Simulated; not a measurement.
Computed results, one entry a study.

```
WGe2N4 monolayer in a perpendicular field
1.0
     2.99737    0.00000    0.00000
    -1.49868    2.59580    0.00000
     0.00000    0.00000   25.47245
N Ge W
4 2 1
Direct
  0.00000 0.00000 0.35332
  0.33333 0.66667 0.45200
  0.33333 0.66667 0.54800
  0.00000 0.00000 0.64668
  0.33333 0.66667 0.37830
  0.33333 0.66667 0.62170
  0.00000 0.00000 0.50000
# method: plane-wave DFT, PBE-D3(BJ), built-in PAW (and 1 further level or step)
# program: unnamed code
# settings of one run: cutoff 420 eV, 18×18×1 k-mesh, smearing width 0.02585 eV, 1 layers, stack WGe2N4 monolayer
# cost: 4 runs, 3 min in all on 2 threads of Arm Neoverse V2, shared host (the runs of this entry)
# notes: The program’s warnings: xc potential rough in thin density. Semilocal functionals give gaps that are too small, and excitons are not included. Spin-orbit coupling is left out, which matters for the bands of elements this heavy. The outer anions sit over the metal atoms, one of several polytypes of such layers and not the lowest for every compound.
# gap without field: 1.60 eV
# ionisation energy, upper face: 5.47 eV
# electron affinity, upper face: 3.87 eV
# equivalent conductor thickness, atoms held: 8.31 Å
```

[Logs are printed without paths, hosts, clocks, repeated set-up lines and the standing remarks that a program may print on its own settings, such as how far it seeks lower states.]

[Hosts, paths, dates, database ids (printed as entryN), source tags and the programs' standing remarks are cut or masked in the printed files.]

[Maps of the electrostatic potential energy from the program leave out the sawtooth potential of an applied field or a dipole correction, so their vacuum need not be flat; planar profiles and work functions include it.]
